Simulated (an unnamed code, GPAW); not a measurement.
# Work function of a 5-layer slab of Cr(110) at several levels

Aim: the work function of both faces of a 5-layer slab of Cr(110), and its spread over functionals and bases.

Calculated with GPAW 26.7.0 and the unnamed code; GPAW, PAW setups; slab in vacuum, in the first sound run; inputs show where later runs differ.

**1. Set-up**

The cell holds 5 atoms: 5 Cr. Its edges and angles: a = 2.494 Å, b = 2.494 Å, c = 22.146 Å, α = 90.0°, β = 90.0°, γ = 70.5°. Vacuum lies along c.

**2. Relaxation**

The atoms are relaxed first, since the surface dipole, and with it the work function, follows the positions of the outer layers. The lowest 2 atoms are held at bulk positions and keep their forces.

Input file run.py:

```python
import json
import numpy as np
from ase import Atoms
from ase.constraints import FixAtoms
from ase.optimize import BFGS
from gpaw import GPAW, PW

slab = Atoms(
    ['Cr', 'Cr', 'Cr', 'Cr', 'Cr'],
    positions=[
        [0.00000, 0.00000, 7.00000],
        [2.03647, 0.00000, 9.03647],
        [0.00000, 0.00000, 11.07294],
        [2.03647, 0.00000, 13.10940],
        [0.00000, 0.00000, 15.14587]],
    cell=[[2.03647, -1.44, 0.0], [2.03647, 1.44, 0.0], [0.0, 0.0, 22.14587]],
    pbc=[True, True, False])

slab.calc = GPAW(mode=PW(400), xc='PBE', kpts={'size': (13, 13, 1), 'gamma': True},
                 occupations={'name': 'fermi-dirac', 'width': 0.1}, nbands='160%',
                 convergence={'density': 0.0001}, maxiter=200,
                 poissonsolver={'dipolelayer': 'xy'},
                 symmetry={'tolerance': 1e-3, 'extra_ids': [1, 1, 0, 0, 0]}, txt='slab.txt')
result = {}
slab.set_constraint(FixAtoms([0, 1]))
path = []
opt = BFGS(slab, maxstep=0.2)
opt.attach(lambda: path.append((slab.get_potential_energy(), slab.positions.tolist(), slab.get_forces().tolist())))
result['relaxed'] = bool(opt.run(fmax=0.05, steps=30))
result['path'] = path
energy = slab.get_potential_energy()
fermi = slab.calc.get_fermi_level()
v = slab.calc.get_electrostatic_potential().mean((0, 1)) - fermi
n = slab.calc.get_pseudo_density().mean((0, 1))
L = slab.cell[2, 2]
z = np.arange(len(v)) * L / len(v)
low, high = slab.positions[:, 2].min(), slab.positions[:, 2].max()
below, above = np.interp([low - 4.8, high + 4.8], z, v)
slopes = [np.interp(x, z, np.gradient(v, z)) for x in (low - 4.8, high + 4.8)]
eps = np.array([[slab.calc.get_eigenvalues(k, s) for k in range(len(slab.calc.get_ibz_k_points()))]
                for s in range(slab.calc.get_number_of_spins())]) - fermi
top, bottom = eps[eps < 0].max(), eps[eps > 0].min()
dipole = slab.get_dipole_moment()[2]
print(f'energy {energy:.4f} eV, Fermi level {fermi:.4f} eV, dipole {dipole:.5f} e A')
print(f'potential 4.8 A off the faces, from the Fermi level: lower {below:.4f} eV, upper {above:.4f} eV')
print(f'slope of the potential there: lower {slopes[0]:.5f}, upper {slopes[1]:.5f} eV/A')
print(f'nearest levels on the mesh: {top:.4f} and {bottom:.4f} eV')
print('magnetic moment', round(slab.get_magnetic_moment(), 3))
result.update(energy=energy, fermi=fermi, dipole=dipole, below=below, above=above, slopes=slopes, edges=[top, bottom],
              z=z.tolist(), v=v.tolist(), n=n.tolist(), positions=slab.positions.tolist(),
              forces=slab.get_forces(apply_constraint=False).tolist(), moments=slab.get_magnetic_moments().tolist())
json.dump(result, open('result.json', 'w'))
```

Launch:

```bash
OMP_NUM_THREADS=1 OPENBLAS_NUM_THREADS=1 python run.py
```

Log:

```text
Step          Energy          fmax
BFGS:    0      -44.393776        0.744000
BFGS:    1      -44.403964        0.681029
BFGS:    2      -44.438879        0.372477
BFGS:    3      -44.440974        0.258098
BFGS:    4      -44.443955        0.189627
BFGS:    5      -44.449087        0.183874
BFGS:    6      -44.451935        0.273274
BFGS:    7      -44.454503        0.308089
BFGS:    8      -44.457089        0.281606
BFGS:    9      -44.461220        0.178115
BFGS:   10      -44.464154        0.097181
BFGS:   11      -44.464899        0.032517
energy -44.3754 eV, Fermi level 2.5093 eV, dipole 0.00576 e A
potential 4.8 A off the faces, from the Fermi level: lower 4.8442 eV, upper 4.6897 eV
slope of the potential there: lower -0.00152, upper 0.00155 eV/A
nearest levels on the mesh: -0.0092 and 0.0026 eV
magnetic moment 0.0
```

The job ended after 16 min (1 thread of Intel Xeon Platinum 8488C (Sapphire Rapids), shared host; peak memory 0.22 GiB).

This run has no spin polarisation, although Cr can carry a moment.

The steps of the relaxation:

| step | energy less that of the first step (eV) | largest force (eV/Å) |
| --- | --- | --- |
| 1 | 0.0000 | 0.7440 |
| 2 | -0.0107 | 0.6810 |
| 3 | -0.0505 | 0.3725 |
| 4 | -0.0520 | 0.2581 |
| 5 | -0.0546 | 0.1896 |
| 6 | -0.0597 | 0.1839 |
| 7 | -0.0630 | 0.2733 |
| 8 | -0.0663 | 0.3081 |
| 9 | -0.0695 | 0.2816 |
| 10 | -0.0742 | 0.1781 |
| 11 | -0.0771 | 0.0972 |
| 12 | -0.0775 | 0.0325 |

The atoms that moved most (Å):

| atom | dx | dy | dz | length |
| --- | --- | --- | --- | --- |
| Cr5 | 0.000 | 0.000 | -0.231 | 0.231 |
| Cr4 | 0.000 | 0.000 | -0.075 | 0.075 |
| Cr3 | 0.000 | 0.000 | -0.048 | 0.048 |

The relaxed structure:

```xyz
5
Lattice="2.0365 -1.4400 0.0000 2.0365 1.4400 0.0000 0.0000 0.0000 22.1459" Properties=species:S:1:pos:R:3
Cr    0.0000    0.0000    7.0000
Cr    2.0365    0.0000    9.0365
Cr    0.0000    0.0000   11.0246
Cr    2.0365    0.0000   13.0348
Cr    0.0000    0.0000   14.9148
```

Numbers from this step:

- dipole along the normal: 0.005756 e·Å
- levels nearest the Fermi level on the mesh: -0.009240, 0.002593 eV from the Fermi level
- upper work function: 4.690 eV
- lower work function: 4.844 eV

The electrostatic potential energy of an electron (without an applied field's), less the Fermi level, planar mean oscillates, so the rows of the table below give means over windows of 2 Å about each position, cut where the curve ends. Its maxima inside the range that stand out by 2 % of the span (Å: eV): 8.0: -1.83, 10.0: -2.36, 12.0: -2.20, 14.0: -3.53. Its minima: 7.0: -21.9, 9.1: -22.3, 11.1: -22.1, 13.1: -22.3, 14.9: -21.9.

Table of electrostatic potential energy of an electron (without an applied field's), less the Fermi level, planar mean by z; means over each step:

z (Å), electrostatic potential energy of an electron (without an applied field's), less the Fermi level, planar mean (eV) and a bar from the least value:
```
     1.00        4.8 ##############################
     3.00        4.8 ##############################
     5.00        3.8 ############################
     7.00      -10.7 #
     9.00      -11.1 
    11.00      -11.1 
    13.00      -11.3 
    15.00      -10.8 #
    17.00        3.9 ############################
    19.00        4.7 ##############################
    21.00        4.7 ##############################
```

The pseudo valence density, planar mean oscillates, so the rows of the table below give means over windows of 2 Å about each position, cut where the curve ends. Its maxima inside the range that stand out by 2 % of the span (Å: e/Å³): 7.0: 0.795, 9.1: 0.777, 11.0: 0.773, 13.1: 0.777, 15.0: 0.792. Its minima: 8.0: 0.316, 10.1: 0.340, 12.0: 0.323, 13.9: 0.382.

Pseudo valence density, planar mean against z; means over each step:

| z (Å) | pseudo valence density, planar mean (e/Å³) |
| --- | --- |
| 1.00 | 2.4e-6 |
| 3.00 | 2.8e-4 |
| 5.00 | 0.0310 |
| 7.00 | 0.478 |
| 9.00 | 0.509 |
| 11.00 | 0.512 |
| 13.00 | 0.521 |
| 15.00 | 0.482 |
| 17.00 | 0.0248 |
| 19.00 | 2.3e-4 |
| 21.00 | 2.0e-6 |

The relaxation lowered the energy of the cell by 0.0775 eV (energies extrapolated to zero smearing; the optimiser's log prints free energies). The largest force left on a free atom is 0.033 eV/Å.

**3. The slab's potential**

With the geometry fixed, the planar mean of the potential gives the vacuum level on each side.

Changes to run.py since step 2:

```diff
@@ -3,4 +3,2 @@
 from ase import Atoms
-from ase.constraints import FixAtoms
-from ase.optimize import BFGS
 from gpaw import GPAW, PW
@@ -11,6 +9,6 @@
         [0.00000, 0.00000, 7.00000],
-        [2.03647, 0.00000, 9.03647],
-        [0.00000, 0.00000, 11.07294],
-        [2.03647, 0.00000, 13.10940],
-        [0.00000, 0.00000, 15.14587]],
+        [2.03647, -0.00000, 9.03647],
+        [0.00000, -0.00000, 11.02460],
+        [2.03647, -0.00000, 13.03480],
+        [-0.00000, -0.00000, 14.91482]],
     cell=[[2.03647, -1.44, 0.0], [2.03647, 1.44, 0.0], [0.0, 0.0, 22.14587]],
@@ -20,12 +18,6 @@
                  occupations={'name': 'fermi-dirac', 'width': 0.1}, nbands='160%',
-                 convergence={'density': 0.0001}, maxiter=200,
+                 convergence={'density': 1e-05}, maxiter=200,
                  poissonsolver={'dipolelayer': 'xy'},
-                 symmetry={'tolerance': 1e-3, 'extra_ids': [1, 1, 0, 0, 0]}, txt='slab.txt')
+                 symmetry={'tolerance': 1e-3}, txt='slab.txt')
 result = {}
-slab.set_constraint(FixAtoms([0, 1]))
-path = []
-opt = BFGS(slab, maxstep=0.2)
-opt.attach(lambda: path.append((slab.get_potential_energy(), slab.positions.tolist(), slab.get_forces().tolist())))
-result['relaxed'] = bool(opt.run(fmax=0.05, steps=30))
-result['path'] = path
 energy = slab.get_potential_energy()
```

Log:

```text
energy -44.3754 eV, Fermi level 2.5093 eV, dipole 0.00563 e A
potential 4.8 A off the faces, from the Fermi level: lower 4.8445 eV, upper 4.6892 eV
slope of the potential there: lower -0.00147, upper 0.00149 eV/A
nearest levels on the mesh: -0.0092 and 0.0027 eV
magnetic moment 0.0
```

Run time: 94 s. Hardware: 1 thread; peak memory 0.22 GiB.

Numbers from this step:

- dipole along the normal: 0.005626 e·Å
- levels nearest the Fermi level on the mesh: -0.009222, 0.002653 eV from the Fermi level
- upper work function: 4.689 eV

The electrostatic potential energy of an electron (without an applied field's), less the Fermi level, planar mean oscillates, so the rows of the table below give means over windows of 2 Å about each position, cut where the curve ends. Its maxima inside the range that stand out by 2 % of the span (Å: eV): 8.0: -1.83, 10.0: -2.36, 12.0: -2.20, 14.0: -3.53. Its minima: 7.0: -21.9, 9.1: -22.3, 11.1: -22.1, 13.1: -22.3, 14.9: -21.9.

The electrostatic potential energy of an electron (without an applied field's), less the Fermi level, planar mean by z; means over each step:

| z (Å) | electrostatic potential energy of an electron (without an applied field's), less the Fermi level, planar mean (eV) |
| --- | --- |
| 1.00 | 4.84 |
| 3.00 | 4.84 |
| 5.00 | 3.83 |
| 7.00 | -10.7 |
| 9.00 | -11.1 |
| 11.00 | -11.1 |
| 13.00 | -11.3 |
| 15.00 | -10.8 |
| 17.00 | 3.87 |
| 19.00 | 4.68 |
| 21.00 | 4.69 |

The pseudo valence density, planar mean oscillates, so the rows of the table below give means over windows of 2 Å about each position, cut where the curve ends. Its maxima inside the range that stand out by 2 % of the span (Å: e/Å³): 7.0: 0.795, 9.1: 0.777, 11.0: 0.773, 13.1: 0.777, 15.0: 0.792. Its minima: 8.0: 0.316, 10.1: 0.340, 12.0: 0.323, 13.9: 0.382.

Pseudo valence density, planar mean against z; means over each step:

(Unchanged from step 2.)

Force by atom:

| atom | x (eV/Å) | y (eV/Å) | z (eV/Å) | size |
| --- | --- | --- | --- | --- |
| Cr1 | 0.000 | 0.000 | 0.734 | 0.734 |
| Cr2 | 0.000 | 0.000 | -0.741 | 0.741 |
| Cr3 | 0.000 | 0.000 | 0.003 | 0.003 |
| Cr4 | 0.000 | 0.000 | -0.027 | 0.027 |
| Cr5 | 0.000 | 0.000 | 0.031 | 0.031 |

The potential is flat to 0.001 eV/Å where it is read, so the vacuum is wide enough.

**4. Self-consistent run: xc = "LDA"**

The same geometry under LDA, to see how far the functional moves the levels against the vacuum.

Changes to run.py since step 3:

```diff
@@ -16,3 +16,3 @@
 
-slab.calc = GPAW(mode=PW(400), xc='PBE', kpts={'size': (13, 13, 1), 'gamma': True},
+slab.calc = GPAW(mode=PW(400), xc='LDA', kpts={'size': (13, 13, 1), 'gamma': True},
                  occupations={'name': 'fermi-dirac', 'width': 0.1}, nbands='160%',
```

Log:

```text
energy -49.6018 eV, Fermi level 2.1995 eV, dipole 0.00545 e A
potential 4.8 A off the faces, from the Fermi level: lower 5.1264 eV, upper 4.9768 eV
slope of the potential there: lower -0.00124, upper 0.00127 eV/A
nearest levels on the mesh: -0.0032 and 0.0003 eV
magnetic moment 0.0
```

Run time: 2.7 min. Hardware: 1 thread; peak memory 0.22 GiB.

This step gave:

- dipole along the normal: 0.005451 e·Å
- levels nearest the Fermi level on the mesh: -0.003215, 3.12e-4 eV from the Fermi level
- upper work function: 4.977 eV
- lower work function: 5.126 eV

The electrostatic potential energy of an electron (without an applied field's), less the Fermi level, planar mean oscillates, so the rows of the table below give means over windows of 2 Å about each position, cut where the curve ends. Its maxima inside the range that stand out by 2 % of the span (Å: eV): 8.0: -1.46, 10.0: -1.99, 12.0: -1.83, 14.0: -3.14. Its minima: 7.0: -21.6, 9.1: -22.0, 11.1: -21.8, 13.1: -22.0, 14.9: -21.6.

The electrostatic potential energy of an electron (without an applied field's), less the Fermi level, planar mean by z; means over each step:

| z (Å) | electrostatic potential energy of an electron (without an applied field's), less the Fermi level, planar mean (eV) |
| --- | --- |
| 1.00 | 5.12 |
| 3.00 | 5.12 |
| 5.00 | 4.12 |
| 7.00 | -10.3 |
| 9.00 | -10.7 |
| 11.00 | -10.8 |
| 13.00 | -10.9 |
| 15.00 | -10.4 |
| 17.00 | 4.16 |
| 19.00 | 4.97 |
| 21.00 | 4.98 |

Table of pseudo valence density, planar mean by z:

z (Å), pseudo valence density, planar mean (e/Å³) and a bar from the least value:
```
     0.00      0.000 
     0.63      0.000 
     1.27      0.000 
     1.69      0.000 
     2.32      0.000 
     2.95      0.000 
     3.59      0.000 
     4.22      0.002 
     4.64      0.006 
     5.27      0.026 #
     5.91      0.108 ####
     6.54      0.458 ##################
     7.17      0.710 ############################
     7.80      0.347 #############
     8.23      0.345 #############
     8.86      0.703 ###########################
     9.49      0.499 ###################
    10.12      0.341 #############
    10.76      0.635 #########################
    11.18      0.723 ############################
    11.81      0.357 ##############
    12.44      0.428 #################
    13.08      0.774 ##############################
    13.71      0.426 ################
    14.13      0.398 ###############
    14.76      0.730 ############################
    15.40      0.444 #################
    16.03      0.102 ####
    16.66      0.025 #
    17.29      0.006 
    17.72      0.002 
    18.35      0.000 
    18.98      0.000 
    19.61      0.000 
    20.25      0.000 
    20.67      0.000 
    21.30      0.000 
    21.93      0.000
```

Force by atom:

| atom | x (eV/Å) | y (eV/Å) | z (eV/Å) | size |
| --- | --- | --- | --- | --- |
| Cr1 | 0.00 | 0.00 | 1.33 | 1.33 |
| Cr2 | 0.00 | 0.00 | -0.70 | 0.70 |
| Cr3 | 0.00 | 0.00 | -0.02 | 0.02 |
| Cr4 | 0.00 | 0.00 | 0.09 | 0.09 |
| Cr5 | 0.00 | 0.00 | -0.70 | 0.70 |

The upper face's work function is 4.977 eV, against 4.689 eV in the first plane-wave PBE run at this geometry.

**5. Self-consistent run: xc = "revPBE"**

The same geometry under revPBE, to see how far the functional moves the levels against the vacuum.

Changes to run.py since step 4:

```diff
@@ -16,3 +16,3 @@
 
-slab.calc = GPAW(mode=PW(400), xc='LDA', kpts={'size': (13, 13, 1), 'gamma': True},
+slab.calc = GPAW(mode=PW(400), xc='revPBE', kpts={'size': (13, 13, 1), 'gamma': True},
                  occupations={'name': 'fermi-dirac', 'width': 0.1}, nbands='160%',
```

Log:

```text
energy -42.2837 eV, Fermi level 2.6112 eV, dipole 0.00567 e A
potential 4.8 A off the faces, from the Fermi level: lower 4.7155 eV, upper 4.5586 eV
slope of the potential there: lower -0.00161, upper 0.00163 eV/A
nearest levels on the mesh: -0.0105 and 0.0022 eV
magnetic moment 0.0
```

Elapsed: 94 s, on 1 thread; peak memory 0.22 GiB.

Numbers from this step:

- dipole along the normal: 0.005674 e·Å
- levels nearest the Fermi level on the mesh: -0.01049, 0.002167 eV from the Fermi level
- upper work function: 4.559 eV
- lower work function: 4.715 eV

The upper face's work function is 4.559 eV, against 4.689 eV in the first plane-wave PBE run at this geometry.

**6. Self-consistent run: xc = "RPBE"**

The same geometry under RPBE, to see how far the functional moves the levels against the vacuum.

Changes to run.py since step 5:

```diff
@@ -16,3 +16,3 @@
 
-slab.calc = GPAW(mode=PW(400), xc='revPBE', kpts={'size': (13, 13, 1), 'gamma': True},
+slab.calc = GPAW(mode=PW(400), xc='RPBE', kpts={'size': (13, 13, 1), 'gamma': True},
                  occupations={'name': 'fermi-dirac', 'width': 0.1}, nbands='160%',
```

Log:

```text
energy -41.7383 eV, Fermi level 2.6367 eV, dipole 0.00568 e A
potential 4.8 A off the faces, from the Fermi level: lower 4.6950 eV, upper 4.5380 eV
slope of the potential there: lower -0.00169, upper 0.00172 eV/A
nearest levels on the mesh: -0.0109 and 0.0026 eV
magnetic moment 0.0
```

It took 91 s on 1 thread; peak memory 0.22 GiB.

This step gave:

```
dipole along the normal                    : 0.005677 e·Å
levels nearest the Fermi level on the mesh : -0.01089, 0.002626 eV from the Fermi level
upper work function                        : 4.538 eV
lower work function                        : 4.695 eV
```

The upper face's work function is 4.538 eV, against 4.689 eV in the first plane-wave PBE run at this geometry.

**7. Real-space grid: mode = "fd"**

A real-space grid is a second complete basis, so it checks the plane-wave result.

Changes to run.py since step 6:

```diff
@@ -3,3 +3,3 @@
 from ase import Atoms
-from gpaw import GPAW, PW
+from gpaw import GPAW
 
@@ -16,3 +16,3 @@
 
-slab.calc = GPAW(mode=PW(400), xc='RPBE', kpts={'size': (13, 13, 1), 'gamma': True},
+slab.calc = GPAW(mode='fd', h=0.18, xc='PBE', kpts={'size': (13, 13, 1), 'gamma': True},
                  occupations={'name': 'fermi-dirac', 'width': 0.1}, nbands='160%',
```

Log:

```text
energy -44.8588 eV, Fermi level -4.7643 eV, dipole 0.00501 e A
potential 4.8 A off the faces, from the Fermi level: lower 4.8411 eV, upper 4.6866 eV
slope of the potential there: lower -0.00118, upper 0.00119 eV/A
nearest levels on the mesh: -0.0079 and 0.0051 eV
magnetic moment 0.0
```

Elapsed: 13 min, on 1 thread; peak memory 0.73 GiB.

Numbers from this step:

- dipole along the normal: 0.005009 e·Å
- levels nearest the Fermi level on the mesh: -0.007935, 0.005126 eV from the Fermi level
- upper work function: 4.687 eV
- lower work function: 4.841 eV

The upper face's work function is 4.687 eV, against 4.689 eV in the first plane-wave PBE run at this geometry.

**8. Atomic orbitals: mode = "lcao"**

Atom-centred orbitals end a few angstrom from the surface, which tests how much the density's tail matters.

Changes to run.py since step 7:

```diff
@@ -16,4 +16,4 @@
 
-slab.calc = GPAW(mode='fd', h=0.18, xc='PBE', kpts={'size': (13, 13, 1), 'gamma': True},
-                 occupations={'name': 'fermi-dirac', 'width': 0.1}, nbands='160%',
+slab.calc = GPAW(mode='lcao', basis='dzp', h=0.18, xc='PBE', kpts={'size': (13, 13, 1), 'gamma': True},
+                 occupations={'name': 'fermi-dirac', 'width': 0.1}, nbands='120%',
                  convergence={'density': 1e-05}, maxiter=200,
```

Log:

```text
energy -42.3314 eV, Fermi level -4.4114 eV, dipole 0.00401 e A
potential 4.8 A off the faces, from the Fermi level: lower 4.4733 eV, upper 4.3496 eV
slope of the potential there: lower -0.00000, upper -0.00000 eV/A
nearest levels on the mesh: -0.0066 and 0.0059 eV
magnetic moment 0.0
```

Wall time 27 min (1 thread); peak memory 0.28 GiB.

Numbers from this step:

```yaml
dipole_along_the_normal: 0.004012 e·Å
levels_nearest_the_fermi_level_on_the_mesh: -0.006590, 0.005910 eV from the Fermi level
upper_work_function: 4.350 eV
lower_work_function: 4.473 eV
```

Table of electrostatic potential energy of an electron (without an applied field's), less the Fermi level, planar mean by z:

| z (Å) | electrostatic potential energy of an electron (without an applied field's), less the Fermi level, planar mean (eV) |
| --- | --- |
| 0.0 | 4.41 |
| 0.5 | 4.47 |
| 1.0 | 4.47 |
| 1.5 | 4.47 |
| 2.0 | 4.47 |
| 2.5 | 4.47 |
| 3.0 | 4.47 |
| 3.5 | 4.47 |
| 4.0 | 4.46 |
| 4.5 | 4.40 |
| 5.0 | 4.15 |
| 5.5 | 3.21 |
| 6.0 | 0.104 |
| 6.5 | -9.73 |
| 7.0 | -21.9 |
| 7.5 | -9.82 |
| 8.0 | -2.08 |
| 8.5 | -8.92 |
| 9.0 | -22.2 |
| 9.5 | -11.2 |
| 10.0 | -2.54 |
| 10.5 | -9.33 |
| 11.0 | -22.3 |
| 11.5 | -10.7 |
| 12.0 | -2.41 |
| 12.5 | -8.95 |
| 13.0 | -22.3 |
| 13.5 | -11.4 |
| 14.0 | -3.72 |
| 14.5 | -12.8 |
| 15.0 | -21.5 |
| 15.5 | -7.31 |
| 16.0 | 0.846 |
| 16.5 | 3.35 |
| 17.0 | 4.09 |
| 17.5 | 4.29 |
| 18.0 | 4.34 |
| 18.5 | 4.35 |
| 19.0 | 4.35 |
| 19.5 | 4.35 |
| 20.0 | 4.35 |
| 20.5 | 4.35 |
| 21.0 | 4.35 |
| 21.5 | 4.35 |
| 22.0 | 4.35 |

The upper face's work function is 4.350 eV, against 4.689 eV in the first plane-wave PBE run at this geometry.

**9. The ladder**

Times are for 1 thread of Intel Xeon Platinum 8488C (Sapphire Rapids), shared host. Results by setting:

| no. | run | upper work function (eV) | lower work function (eV) | time | memory (GiB) |
| --- | --- | --- | --- | --- | --- |
| 1 | pw | 4.689 | 4.844 | 94 s | 0.22 |
| 2 | LDA | 4.977 | 5.126 | 2.7 min | 0.22 |
| 3 | revPBE | 4.559 | 4.715 | 94 s | 0.22 |
| 4 | RPBE | 4.538 | 4.695 | 91 s | 0.22 |
| 5 | fd | 4.687 | 4.841 | 13 min | 0.73 |
| 6 | lcao | 4.350 | 4.473 | 27 min | 0.28 |

(Part 1 of 2 ends here.)

[Logs are printed without paths, hosts, clocks, repeated set-up lines and the standing remarks that a program may print on its own settings, such as how far it seeks lower states.]

[Hosts, paths, dates, database ids (printed as entryN), source tags and the programs' standing remarks are cut or masked in the printed files.]
